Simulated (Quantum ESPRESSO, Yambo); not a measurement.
# Quasiparticle gap of BiSCl (2H monolayer (Janus)) in Yambo, part 2 of 3

How does a plane-wave GW calculation on BiSCl (2H monolayer (Janus)) run from the first input to the gap?

Quantum ESPRESSO 7.5 and Yambo 5.3.0; PBE and many-body steps on it, plane waves. Known limits of the many-body steps: not at the basis limit; no spin-orbit coupling.

So far. Step 2 (Ground state): The gap is indirect, with the least direct gap 0.43 eV higher. Step 3 (Bands along the symmetry lines): The gap is 2.286 eV, −0.016 eV from the run before at this level.

### Step 4. Empty states on the mesh, 9×9×1 mesh, 83 bands

Level of this step: DFT, PBE, plane waves, norm-conserving pseudopotentials (Quantum ESPRESSO).

The sums over transitions need many empty states on a uniform mesh; this step solves for them.

pw.in reads:

```
&control
  calculation = 'nscf'
  prefix = 'x'
  outdir = 'o'
  pseudo_dir = 'pseudo'
/
&system
  ibrav = 0
  nat = 3
  ntyp = 3
  ecutwfc = 76.0
  nbnd = 83
  force_symmorphic = .true.
/
&electrons
  conv_thr = 1e-9
  electron_maxstep = 80
  diago_full_acc = .true.
  diago_thr_init = 5e-6
/
ATOMIC_SPECIES
  Bi 208.98 Bi.upf
  S 32.06 S.upf
  Cl 35.45 Cl.upf
CELL_PARAMETERS angstrom
  3.9265584558 0.0000000000 0.0000000000
  -1.9632792279 3.4004993721 0.0000000000
  0.0000000000 0.0000000000 15.0000000000
ATOMIC_POSITIONS crystal
  Bi 0.3333333333 0.6666666667 0.5082827954
  S 0.6666666667 0.3333333333 0.6117326686
  Cl 0.6666666667 0.3333333333 0.3799845359
K_POINTS automatic
  9 9 1 0 0 0
```

Command:

```bash
OMP_NUM_THREADS=1 mpirun -n 4 pw.x -nk 4 -in pw.in > pw.out
```

Output:

```text
[banner, memory and clock lines left out]
Program PWSCF v.7.5 starts

     Atomic positions and unit cell read from directory:
     o/x.save/

     Message from routine setup:
     using ibrav=0 with symmetry is DISCOURAGED, use correct ibrav instead

     G-vector sticks info

     bravais-lattice index     =            0
     lattice parameter (alat)  =       7.4201  a.u.
     unit-cell volume          =    1351.5827 (a.u.)^3
     number of atoms/cell      =            3
     number of atomic types    =            3
     number of electrons       =        36.00
     number of Kohn-Sham states=           83
     kinetic-energy cutoff     =      76.0000  Ry
     charge density cutoff     =     304.0000  Ry
     Exchange-correlation= PBE
                           (   1   4   3   4   0   0   0)

     celldm(1)=   7.420120  celldm(2)=   0.000000  celldm(3)=   0.000000
     celldm(4)=   0.000000  celldm(5)=   0.000000  celldm(6)=   0.000000

     crystal axes: (cart. coord. in units of alat)
               a(1) = (   1.000000   0.000000   0.000000 )
               a(2) = (  -0.500000   0.866025   0.000000 )
               a(3) = (   0.000000   0.000000   3.820139 )

     reciprocal axes: (cart. coord. in units 2 pi/alat)
               b(1) = (  1.000000  0.577350 -0.000000 )
               b(2) = (  0.000000  1.154701  0.000000 )
               b(3) = (  0.000000 -0.000000  0.261771 )
     Pseudo is Norm-conserving + core correction, Zval = 23.0
     Generated using ONCVPSP code by D. R. Hamann
     Using radial grid of 1484 points,  7 beta functions with:
     Pseudo is Norm-conserving + core correction, Zval =  6.0
     Generated using ONCVPSP code by D. R. Hamann
     Using radial grid of 1146 points,  6 beta functions with:
     Pseudo is Norm-conserving + core correction, Zval =  7.0
     Generated using ONCVPSP code by D. R. Hamann
     Using radial grid of 1028 points,  6 beta functions with:
     Bi               23.00   208.98000     Bi( 1.00)
     S                 6.00    32.06000     S ( 1.00)
     Cl                7.00    35.45000     Cl( 1.00)

      6 Sym. Ops. (no inversion) found

   Cartesian axes

     site n.     atom                  positions (alat units)
         1        Bi     tau(   1) = (  -0.0000000   0.5773503   1.9417110  )
         2        S      tau(   2) = (   0.5000000   0.2886751   2.3369040  )
         3        Cl     tau(   3) = (   0.5000000   0.2886751   1.4515938  )

     number of k points=    12
                       cart. coord. in units 2pi/alat
        k(    1) = (   0.0000000   0.0000000   0.0000000), wk =   0.0246914
        k(    2) = (   0.0000000   0.1283001   0.0000000), wk =   0.1481481
        k(    3) = (   0.0000000   0.2566001   0.0000000), wk =   0.1481481
[...]
k(   11) = (   0.2222222   0.5132002   0.0000000), wk =   0.2962963
        k(   12) = (   0.3333333   0.5773503   0.0000000), wk =   0.0493827

     Dense  grid:   121123 G-vectors     FFT dimensions: (  45,  45, 160)

     The potential is recalculated from file :
     o/x.save/charge-density

     Starting wfcs are   21 randomized atomic wfcs +   62 random wfcs

     Band Structure Calculation

     End of band structure calculation

          k = 0.0000 0.0000 0.0000 ( 15145 PWs)   bands (ev):

  -154.7293 -92.8187 -92.8187 -92.7909 -24.1086 -24.1086 -24.0602 -24.0386
   -24.0386 -15.8133 -14.3084  -9.9330  -3.4246  -3.0226  -3.0226  -2.3027
    -2.3027  -2.1955   0.8827   1.7263   1.7263   4.7212   5.3292   6.1073
[...]
25.0817  25.4336  25.8685

          k = 0.0000 0.1283 0.0000 ( 15136 PWs)   bands (ev):

[...]
25.2746  25.4303  25.9437

          k = 0.0000 0.2566 0.0000 ( 15128 PWs)   bands (ev):

[...]
21.5358  21.8068  21.9616  22.1051  22.3773  22.9322  23.3007  23.3768
    23.5824  24.0009  24.1482  24.2075  24.4871  24.6079  24.7404  25.5253
    25.7986  26.1454  26.3058

          k = 0.0000 0.3849 0.0000 ( 15116 PWs)   bands (ev):

     [... further k-points ...]

     highest occupied, lowest unoccupied level (ev):    -1.7655    0.5364

     XML data file, pseudopotentials, collected wavefunctions
```

Run time: 38 s. Hardware: 4 MPI ranks of Arm Neoverse V2, shared host; peak memory 0.79 GiB.

This step gave:

```yaml
gap: 2.302 eV
k_of_the_valence_top: 0.1111, 0.1111, 0
k_of_the_conduction_bottom: 0, 0.4444, 0
least_direct_gap: 2.727 eV
k_points_computed: 12
lowest_point_of_the_top_converged_band_above_the_valence_top: 27.63 eV
```

On this mesh the gap is 2.302 eV.

### Step 5. Conversion and set-up

This step: Yambo 5.3.0; conversion and set-up on PBE, plane waves, norm-conserving pseudopotentials.

The states are converted to the many-body program's format and the q mesh is built.

Command:

```bash
(cd o/x.save; p2y > p2y.log; mv SAVE ../..); yambo > setup.log
```

Output:

```text
 Yambo, version 5.3.0

 [02] CORE Variables Setup
 =========================

  [02.01] Unit cells
  ==================

  Cell kind             :  HCP
  Atoms in the cell     :  Bi  S  Cl
  number of Bi atoms    :  1
  number of S  atoms    :  1
  number of Cl atoms    :  1

  List of atomic masses
  Mass of Bi    :  208.9800
  Mass of S     :  32.06000
  Mass of Cl    :  35.45000

  List of atomic coordinates    : [cc]
  Bi1       : -0.37101E-09   4.2840       14.408      order 1
  S1       :   3.71006   2.14200  17.34011  order 2
  Cl1       :   3.71006   2.14200  10.77100  order 3

  Alat factors          :   7.42012   6.42601  28.34589 [a.u.]
  Direct lattice volume :   1351.58    [a.u.]
  Direct lattice vectors:  A[ 1 ]  A[ 2 ]  A[ 3 ]
   A[ 1 ]:  1.000000  0.000000  0.000000  [iru]
   7.420120  0.000000  0.000000  [cc]
   A[ 2 ]: -0.500000  1.000000  0.000000  [iru]
  -3.710060  6.426013  0.000000  [cc]
   A[ 3 ]:  0.000000  0.000000  1.000000  [iru]
    0.00000   0.00000  28.34589  [cc]

  Recip. lattice volume :  0.183526 [a.u.]
  Recip. lattice vectors:  B[ 1 ]  B[ 2 ]  B[ 3 ]
   B[ 1 ]:  1.000000  0.500000  0.000000  [iku]
   0.846777  0.488887 -0.000000  [cc]
   B[ 2 ]:  0.000000  1.000000  0.000000  [iku]
   0.000000  0.977774  0.000000  [cc]
   B[ 3 ]:  0.000000  0.000000  1.000000  [iku]
   0.000000 -0.000000  0.221661  [cc]

  [02.02] Symmetries
  ==================

  Inversion symmetry    : yes
  Spatial inversion     : no
  Inversion index       :   7
  K-space Time-reversal : yes
  Magnetic symmetries   : no
  Time-reversal derived K-space symmetries:   7  12
  Group table correct   : yes
  Symmetries units      :  [cc]

   [S  1]:   1.0000       0.0000       0.0000      0.17571E-16   1.0000       0.0000       0.0000       0.0000       1.0000
   [S  2]: -0.500000  0.866025  0.000000 -0.866025 -0.500000  0.000000  0.000000  0.000000  1.000000
   [S  3]: -0.500000 -0.866025  0.000000  0.866025 -0.500000  0.000000  0.000000  0.000000  1.000000
   [S  4]:  -1.0000       0.0000       0.0000     -0.17571E-16   1.0000       0.0000       0.0000       0.0000       1.0000
   [S  5]:  0.500000  0.866025  0.000000  0.866025 -0.500000  0.000000  0.000000  0.000000  1.000000
   [S  6]:  0.500000 -0.866025  0.000000 -0.866025 -0.500000  0.000000  0.000000  0.000000  1.000000
   [S* 7]:  -1.0000      -0.0000      -0.0000     -0.17571E-16  -1.0000      -0.0000      -0.0000      -0.0000      -1.0000
   [S* 8]:  0.500000 -0.866025 -0.000000  0.866025  0.500000 -0.000000 -0.000000 -0.000000 -1.000000
   [S* 9]:  0.500000  0.866025 -0.000000 -0.866025  0.500000 -0.000000 -0.000000 -0.000000 -1.000000
   [S*10]:   1.0000      -0.0000      -0.0000      0.17571E-16  -1.0000      -0.0000      -0.0000      -0.0000      -1.0000
   [S*11]: -0.500000 -0.866025 -0.000000 -0.866025  0.500000 -0.000000 -0.000000 -0.000000 -1.000000
[...]
WF components:  15136
  K [ 3]         [rlu]:  0.000000  0.222222  0.000000
         WF components:  15128
[...]
K [ 8]         [rlu]:  0.111111  0.333333  0.000000
[...]
K [ 9]         [rlu]:  0.111111  0.444444  0.000000
[...]
K [10]         [rlu]:  0.222222  0.222222  0.000000
[...]
K [11]         [rlu]:  0.222222  0.333333  0.000000
         WF components:  15101
  K [12]         [rlu]:  0.333333  0.333333  0.000000
         WF components:  15090

  [02.05] Energies & Occupations
  ==============================

  [X] === General ===
  [X] Electronic Temperature                        :  0.000000  0.000000 [eV K]
  [X] Bosonic    Temperature                        :  0.000000  0.000000 [eV K]
  [X] Finite Temperature mode                       : no
  [X] El. density                                   :  0.17974E+24 [cm-3]
  [X] Fermi Level                                   : -1.765516 [eV]

  [X] === Gaps and Widths ===
  [X] Conduction Band Min                           :  2.301952 [eV]
  [X] Valence Band Max                              :  0.000000 [eV]
  [X] Filled Bands                                  :  18
  [X] Empty Bands                                   :   19   83
  [X] Direct Gap                                    :  2.726958 [eV]
  [X] Direct Gap localized at k                     :  3
  [X] Indirect Gap                                  :  2.301952 [eV]
  [X] Indirect Gap between kpts                     :   6   5
  [X] Last valence band width                       :  0.523476 [eV]
  [X] 1st conduction band width                     :  0.667718 [eV]

  E @ K [ 1]:  [eV]
  -152.9638  -91.0532  -91.0532  -91.0254  -22.3431  -22.3431  -22.2947  -22.2730
[...]
occ @ K [ 1]
[...]
E @ K [ 2]:  [eV]
[...]
occ @ K [ 2]
[...]
E @ K [ 3]:  [eV]
[...]
occ @ K [ 3]
[...]
E @ K [ 8]:  [eV]
[...]
occ @ K [ 8]
[...]
E @ K [ 9]:  [eV]
[...]
occ @ K [ 9]
[...]
E @ K [10]:  [eV]
[...]
occ @ K [10]
[...]
E @ K [11]:  [eV]
[...]
occ @ K [11]
[...]
E @ K [12]:  [eV]
[...]
occ @ K [12]
[...]
0.000000  0.000000  0.000000  0.000000  0.000000  0.000000  0.000000  0.000000
   0.000000  0.000000  0.000000  0.000000  0.000000  0.000000  0.000000  0.000000

 [03] Transferred momenta grid and indexing
 ==========================================

 IBZ Q-points                                      :  12
 BZ  Q-points                                      :   81

 K/Q-points units:
 rlu = crystal or reduced units; cc = cartesian coordinates; iku = interal k-units

 Q [ 1]         [rlu]:  0.000000  0.000000  0.000000
 Q [ 2]         [rlu]:  0.22543E-17  0.11111       0.0000
 Q [ 3]         [rlu]:  0.45087E-17  0.22222       0.0000
[...]
Q [ 8]         [rlu]:  0.111111  0.333333  0.000000
 Q [ 9]         [rlu]:  0.111111  0.444444  0.000000
 Q [10]         [rlu]:  0.222222  0.222222  0.000000
 Q [11]         [rlu]:  0.222222  0.333333  0.000000
 Q [12]         [rlu]:  0.333333  0.333333  0.000000

  [03.01] X indexes
  =================

   [03.01.01] Sigma indexes
   ========================

 [06] Game Over & Game summary
```

(Continued in part 3 of 3.)

[Paths, hosts, dates, memory and timing lines, banners, echoed tables and standing remarks are left out of the program output.]

[Logs are printed without paths, hosts, clocks, repeated set-up lines and the standing remarks that a program may print on its own settings, such as how far it seeks lower states.]

[Runs of the session that timed out or met a known fault of the program may be left out.]

[Hosts, paths, dates, database ids (printed as entryN), source tags and the programs' standing remarks are cut or masked in the printed files.]
